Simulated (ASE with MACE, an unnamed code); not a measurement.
# Which site? P in place of Si in Σ17 (410)[001] symmetric tilt boundary in Si (64 atoms)

Aim: make P in place of Si at several sites of Σ17 (410)[001] symmetric tilt boundary in Si (64 atoms), relax each, and compare their energies.

Program: the unnamed code. Level of theory: Kohn-Sham DFT, PBE, PAW (set soft_2), plane waves. Results are calculated unless marked as measured.

**1. The structure**

The cell holds 64 atoms: 64 Si. Its edges and angles: a = 5.469 Å, b = 11.601 Å, c = 21.925 Å, α = 90.0°, β = 90.0°, γ = 103.6°. It derives from Si. Two grains of Si, one the mirror image of the other in the boundary plane, two boundaries a cell; of 6 trial joints (lateral shifts, openings, close atoms taken out) the lowest after a short relaxation with the MACE-MP-0b2 potential was kept (shift [0.0, 0.5] of the surface cell, opening 0.83 Å, one of each pair under 1.66 Å removed), then its atoms and the cell's length along the normal were relaxed with that potential. Lattice constants are starting values near those of PBE. Regions: lower grain, 32 atoms (32 Si); upper grain, 32 atoms (32 Si).

Limits known from the start: The cell is under 6 Å thick along one periodic direction, so every atom has periodic images of itself close by, which move with it and show among its neighbours and in g(r).

**2. Single point at the start**

A single point comes first, to see the forces before anything moves.

Input file input.yaml:

```yaml
crystal:
  lattice:
    - [5.469, 0.0, 0.0]
    - [-2.7345, 11.27463, 0.0]
    - [0.0, 0.0, 21.92453]
  atoms:
    - { symbol: Si, position: [0.1638, 0.40486, 0.98628] }
    - { symbol: Si, position: [0.82535, 0.07751, 0.01873] }
    - { symbol: Si, position: [0.87866, 0.72002, 0.02103] }
    - { symbol: Si, position: [0.41491, 0.31006, 0.04658] }
    - { symbol: Si, position: [0.46521, 0.94956, 0.05777] }
    - { symbol: Si, position: [0.0338, 0.55086, 0.06474] }
    - { symbol: Si, position: [0.0928, 0.17413, 0.09563] }
    - { symbol: Si, position: [0.63933, 0.79293, 0.09786] }
    - { symbol: Si, position: [0.70799, 0.41245, 0.11854] }
    - { symbol: Si, position: [0.26867, 0.02831, 0.13736] }
    - { symbol: Si, position: [0.32262, 0.64285, 0.14403] }
    - { symbol: Si, position: [0.88408, 0.26776, 0.16778] }
    - { symbol: Si, position: [0.93498, 0.87856, 0.17575] }
    - { symbol: Si, position: [0.50011, 0.5007, 0.19369] }
    - { symbol: Si, position: [0.5607, 0.11965, 0.2113] }
    - { symbol: Si, position: [0.11387, 0.73078, 0.22011] }
    - { symbol: Si, position: [0.18027, 0.35747, 0.24257] }
    - { symbol: Si, position: [0.7334, 0.96857, 0.25137] }
    - { symbol: Si, position: [0.79403, 0.58755, 0.26898] }
    - { symbol: Si, position: [0.35913, 0.20966, 0.28692] }
    - { symbol: Si, position: [0.41004, 0.82046, 0.2949] }
    - { symbol: Si, position: [0.97146, 0.44538, 0.31865] }
    - { symbol: Si, position: [0.02541, 0.05993, 0.3253] }
    - { symbol: Si, position: [0.58615, 0.67577, 0.34415] }
    - { symbol: Si, position: [0.65476, 0.29529, 0.36482] }
    - { symbol: Si, position: [0.20127, 0.9141, 0.36704] }
    - { symbol: Si, position: [0.26033, 0.53737, 0.39796] }
    - { symbol: Si, position: [0.8289, 0.13868, 0.40491] }
    - { symbol: Si, position: [0.87919, 0.77818, 0.41613] }
    - { symbol: Si, position: [0.41549, 0.36821, 0.44164] }
    - { symbol: Si, position: [0.46868, 0.01079, 0.44394] }
    - { symbol: Si, position: [0.13049, 0.68339, 0.4764] }
    - { symbol: Si, position: [0.1638, 0.90486, 0.97637] }
    - { symbol: Si, position: [0.82535, 0.57751, 0.94392] }
    - { symbol: Si, position: [0.87866, 0.22002, 0.94163] }
    - { symbol: Si, position: [0.41491, 0.81006, 0.91608] }
    - { symbol: Si, position: [0.46521, 0.44956, 0.90488] }
    - { symbol: Si, position: [0.0338, 0.05086, 0.89792] }
    - { symbol: Si, position: [0.0928, 0.67413, 0.86702] }
    - { symbol: Si, position: [0.63933, 0.29293, 0.8648] }
    - { symbol: Si, position: [0.70799, 0.91245, 0.84411] }
    - { symbol: Si, position: [0.26867, 0.52831, 0.82529] }
    - { symbol: Si, position: [0.32262, 0.14285, 0.81863] }
    - { symbol: Si, position: [0.88408, 0.76776, 0.79487] }
    - { symbol: Si, position: [0.93498, 0.37856, 0.7869] }
    - { symbol: Si, position: [0.50011, 0.0007, 0.76897] }
    - { symbol: Si, position: [0.5607, 0.61965, 0.75136] }
    - { symbol: Si, position: [0.11387, 0.23078, 0.74255] }
    - { symbol: Si, position: [0.18027, 0.85747, 0.72009] }
    - { symbol: Si, position: [0.7334, 0.46857, 0.71128] }
    - { symbol: Si, position: [0.79403, 0.08755, 0.69367] }
    - { symbol: Si, position: [0.35913, 0.70966, 0.67574] }
    - { symbol: Si, position: [0.41004, 0.32046, 0.66776] }
    - { symbol: Si, position: [0.97146, 0.94538, 0.644] }
    - { symbol: Si, position: [0.02541, 0.55993, 0.63735] }
    - { symbol: Si, position: [0.58615, 0.17577, 0.61851] }
    - { symbol: Si, position: [0.65476, 0.79529, 0.59783] }
    - { symbol: Si, position: [0.20127, 0.4141, 0.59561] }
    - { symbol: Si, position: [0.26033, 0.03737, 0.5647] }
    - { symbol: Si, position: [0.8289, 0.63868, 0.55775] }
    - { symbol: Si, position: [0.87919, 0.27818, 0.54653] }
    - { symbol: Si, position: [0.41549, 0.86821, 0.52101] }
    - { symbol: Si, position: [0.46868, 0.51079, 0.51871] }
    - { symbol: Si, position: [0.13049, 0.18339, 0.48626] }
kpoints:
  mp_grid: { grid: [2, 1, 1] }
hamiltonian:
  xc: pbe
scf:
  occupations: { method: fermi_dirac, width: 0.025 }
output:
  forces: true
```

Run with:

```sh
$ dft run input.yaml --threads 4 --pin off --max-ram 8192MiB --backend cpu --events-out ev --progress --plain --runs-dir out
```

Numbers of over 12 decimals in the logs are rounded to 6 here.

The program printed:

```text
Warning: the atoms were moved onto the symmetric positions of the space group found under crystal.symmetry.tolerance 1.0e-5 (fractional; no operation is sought that the atoms, as they stand in a round, miss by more than twice it, and no atom is moved by as much as it), and the run uses the moved positions. [...]
[...]
Pseudopotentials: kind: paw
Pseudopotential: Si, paw, valence charge 4, recommended cutoff 420 eV (normal), Si.paw
[... 5 lines on functional and potentials left out ...]
Crystal: 64 atoms, lattice volume = 1351.887 Å³
Basis set: ecut = 420 eV, 26417 PW (Γ), exchange–correlation on 80×160×300 points (8 copies of the dense FFT grid, shifted against one another)
Bands: 192, of which v1, the nominal top of the filled ones, is band 128 counted from 1 (127 counted from 0)
Symmetry: 2 space group operations
Space group: Pc (ITA 7), of the structure as read, at distance tolerance 1.1e-4 Å
k-points: 2
[... 3 lines on functional and potentials left out ...]
Initial density: superposition of atomic densities (neutral atoms: chi_scale 0, normalization atom), corrected by the library's trained network
Initial wavefunctions: pseudopotential atomic-orbital guess
[...]
SCF iter   1: F=—  HF=-40678.750648 eV  |F-HF|=—  |Δ(HF+E_count)|=         —  Δρ=3.16e-3  dr2=4.11e-1  ethr=1.77e-3  ⟨swp⟩=6.0  Hψ=1777  notcnv=0  defer=79
preconditioner: auto → Resta (q_TF=auto, 2.067 Å⁻¹)  ε∞=5.6  [insulator: Δε(μ)=0.067 eV  Ē_g=7.512 eV  σ=0.025 eV  W_gap=0.58  n_scr=200 (ndim 8)  ℏωp=16.2 eV  f_vac=0.000  D(μ)=18.48/eV (n_scr^D=94)  ε∞_Penn≈5.6]
[...]
SCF iter   7: F=—  HF=-40678.682420 eV  |F-HF|=—  |Δ(HF+E_count)|=   9.58e-7  Δρ=1.89e-6  dr2=1.81e-7  ethr=8.80e-10  ⟨swp⟩=2.0  Hψ=519  notcnv=0  defer=108
SCF iter   8: F=-40678.682420 eV  HF=-40678.682420 eV  |F-HF|=1.24e-9  |Δ(HF+E_count)|=   5.85e-8  Δρ=5.40e-7  dr2=1.27e-8  ethr=3.91e-11  ⟨swp⟩=4.0  Hψ=1078  notcnv=0
SCF 1 converged in 8 iterations: F = -40678.682420 eV  dr2 = 1.27e-8
[...]
SCF converged after 8 iterations
Free energy (F): -40678.682420 eV
Harris-Foulkes:  -40678.682420 eV  (|F-HF|=1.24e-9)
Internal energy: -40678.633510 eV  (E = F + TS)
E sigma→0 (E₀):  -40678.657965 eV
Entropy (-TS):   -0.048910 eV (-0.764 meV/atom)
Fermi energy:    5.842959 eV
--- Per-component energies (eV) ---
[...]
Σ components = -40678.682420   (vs F -40678.682420, Δ=0.00e0)
--- Forces (eV/Å), atoms counted from 1 ---
  atom   1  Si    -0.02807979    -0.12940265    -0.29098412
  atom   2  Si    -0.36098053     0.11838414     0.13001355
  atom   3  Si    -0.08964125     0.34122249    -0.17722385
  atom   4  Si     0.26648329    -0.20025313    -0.04395969
[...]
atom  64  Si     0.02505760     0.12774807    -0.28813985
  max |Σ_I F_I| component: 4.35e-6 eV/Å
```

The job ended after 10 s (4 threads of Arm Neoverse V1, shared host; peak memory 3.1 GiB).

In the SCF lines HF is the Harris–Foulkes energy and dr2 the Hartree energy of the density residual, in eV; the loop may stop once dr2 is under the threshold and the program's other checks hold. Hψ counts applications of the Hamiltonian.

The program notes that positions were snapped to a detected symmetry.

The r.m.s. force at the start is 0.17 eV/Å.

**3. Relaxation**

With the cell held, the atoms are moved downhill towards a nearby minimum.

Input file input.yaml:

```yaml
crystal:
  lattice:
    - [5.469, 0.0, 0.0]
    - [-2.7345, 11.27463, 0.0]
    - [0.0, 0.0, 21.92453]
  atoms:
    [... the 64 atom lines of step 2 ...]
kpoints:
  mp_grid: { grid: [2, 1, 1] }
hamiltonian:
  xc: pbe
scf:
  occupations: { method: fermi_dirac, width: 0.025 }
output:
  forces: true
relax:
  f_tol: 0.05
  max_steps: 150
```

The program printed:

```text
[...]
Crystal: 64 atoms, lattice volume = 1351.887 Å³
Basis set: ecut = 420 eV, 26417 PW (Γ), exchange–correlation on 80×160×300 points (8 copies of the dense FFT grid, shifted against one another)
Bands: 192, of which v1, the nominal top of the filled ones, is band 128 counted from 1 (127 counted from 0)
Symmetry: 2 space group operations
[...]
k-points: 2
[...]
SCF iter   1: F=—  HF=-40678.750647 eV  |F-HF|=—  |Δ(HF+E_count)|=         —  Δρ=3.16e-3  dr2=4.11e-1  ethr=1.77e-3  ⟨swp⟩=6.0  Hψ=1777  notcnv=0  defer=79
[...]
SCF iter   6: F=-40678.682419 eV  HF=-40678.682419 eV  |F-HF|=7.29e-8  |Δ(HF+E_count)|=   6.10e-6  Δρ=7.03e-6  dr2=2.15e-6  ethr=1.63e-8  ⟨swp⟩=2.5  Hψ=1056  notcnv=0
SCF 1 converged in 6 iterations: F = -40678.682419 eV  dr2 = 2.15e-6
[...]
relax step   1: F+E_penalty+E_count = -40678.68241866 eV  Δ(F+E_penalty+E_count) = +0.000e0 eV  max|allowed force component| = 3.610e-1 eV/Å  Δτ_max = 0.0000 Å  (6 SCF iters, dr2 threshold 6.25e-5 eV, accepted)
[...]
relax step   2: F+E_penalty+E_count = -40679.39448373 eV  Δ(F+E_penalty+E_count) = -7.121e-1 eV  max|allowed force component| = 2.218e-1 eV/Å  Δτ_max = 0.1823 Å  (6 SCF iters, dr2 threshold 8.15e-6 eV, accepted)
[...]
relax step   3: F+E_penalty+E_count = -40679.83440062 eV  Δ(F+E_penalty+E_count) = -4.399e-1 eV  max|allowed force component| = 3.822e-1 eV/Å  Δτ_max = 0.2000 Å  (7 SCF iters, dr2 threshold 3.07e-6 eV, accepted)
relax step   4: F+E_penalty+E_count = -40680.42153126 eV  Δ(F+E_penalty+E_count) = -5.871e-1 eV  max|allowed force component| = 6.663e-1 eV/Å  Δτ_max = 0.1956 Å  (6 SCF iters, dr2 threshold 5.51e-5 eV, accepted)
relax step   5: F+E_penalty+E_count = -40681.41651546 eV  Δ(F+E_penalty+E_count) = -9.950e-1 eV  max|allowed force component| = 9.551e-1 eV/Å  Δτ_max = 0.1951 Å  (6 SCF iters, dr2 threshold 1.00e-4 eV, accepted)
relax step   6: F+E_penalty+E_count = -40682.73703587 eV  Δ(F+E_penalty+E_count) = -1.321e0 eV  max|allowed force component| = 9.467e-1 eV/Å  Δτ_max = 0.1951 Å  (6 SCF iters, dr2 threshold 1.00e-4 eV, accepted)
relax step   7: F+E_penalty+E_count = -40684.04830869 eV  Δ(F+E_penalty+E_count) = -1.311e0 eV  max|allowed force component| = 3.654e-1 eV/Å  Δτ_max = 0.1951 Å  (6 SCF iters, dr2 threshold 1.00e-4 eV, accepted)
relax step   8: F+E_penalty+E_count = -40684.41735601 eV  Δ(F+E_penalty+E_count) = -3.690e-1 eV  max|allowed force component| = 1.396e-1 eV/Å  Δτ_max = 0.1194 Å  (6 SCF iters, dr2 threshold 1.99e-5 eV, accepted)
relax step   9: F+E_penalty+E_count = -40684.42996540 eV  Δ(F+E_penalty+E_count) = -1.261e-2 eV  max|allowed force component| = 2.157e-2 eV/Å  Δτ_max = 0.0222 Å  (6 SCF iters, dr2 threshold 2.85e-6 eV, accepted)
[...]
relax step  10: F+E_penalty+E_count = -40684.42996540 eV  Δ(F+E_penalty+E_count) = -9.459e-10 eV  max|allowed force component| = 2.157e-2 eV/Å  Δτ_max = 0.0000 Å  (6 SCF iters, accepted)
SCF converged after 6 iterations
Free energy (F): -40684.429965 eV
[...]
Internal energy: -40684.429965 eV  (E = F + TS)
E sigma→0 (E₀):  -40684.429965 eV
Fermi energy:    5.823161 eV
[...]
--- Forces (eV/Å), atoms counted from 1 ---
  atom   1  Si     0.01336430    -0.01955591    -0.01098654
  atom   2  Si    -0.00925245    -0.00417668    -0.01154652
  atom   3  Si    -0.00510249    -0.00260933    -0.00218579
  atom   4  Si    -0.00717402     0.01906237     0.00294769
  atom   5  Si     0.00142743     0.01265310    -0.00515489
  atom   6  Si     0.01317918     0.01943506    -0.01409302
  atom   7  Si     0.01385004    -0.00907703     0.00480694
  atom   8  Si     0.00482067     0.00196942    -0.00475742
  atom   9  Si    -0.01907370    -0.01948892     0.01443760
  atom  10  Si    -0.00143825    -0.01005766    -0.00313497
  atom  11  Si     0.00044827    -0.01046022     0.01676288
  atom  12  Si    -0.00654276     0.00993480     0.01081476
  atom  13  Si     0.00737948    -0.01411337     0.00717045
  atom  14  Si     0.00726226     0.01747934     0.00295714
[...]
atom  63  Si     0.01047403     0.00421935    -0.01473675
  atom  64  Si    -0.01381300     0.02128838    -0.01321247
  max |Σ_I F_I| component: 1.66e-6 eV/Å
--- Relaxed structure (10 steps of the walk, 10 accepted, 0 SCFs on fresh bases) ---
  F+E_penalty+E_count = -40684.42996540 eV   max|allowed force component| = 2.157e-2 eV/Å
  atoms:
    - { symbol: Si, position: [0.205795, 0.384982, 0.987815] }
    - { symbol: Si, position: [0.706584, 0.148304, 0.033242] }
    - { symbol: Si, position: [0.902544, 0.713820, 0.021008] }
    - { symbol: Si, position: [0.438558, 0.286885, 0.054305] }
[...]
- { symbol: Si, position: [0.088333, 0.203221, 0.487833] }
```

Wall time 84 s (4 threads); peak memory 3.1 GiB; 5.5 min of CPU time.

The relaxation converged after 10 steps, 5.75 eV below its start, with a largest force component of 0.022 eV/Å.

[end of part 1 of 3]

[Logs are printed without paths, hosts, clocks, repeated set-up lines and the standing remarks that a program may print on its own settings, such as how far it seeks lower states.]

[Hosts, paths, dates, database ids (printed as entryN), source tags and the programs' standing remarks are cut or masked in the printed files.]
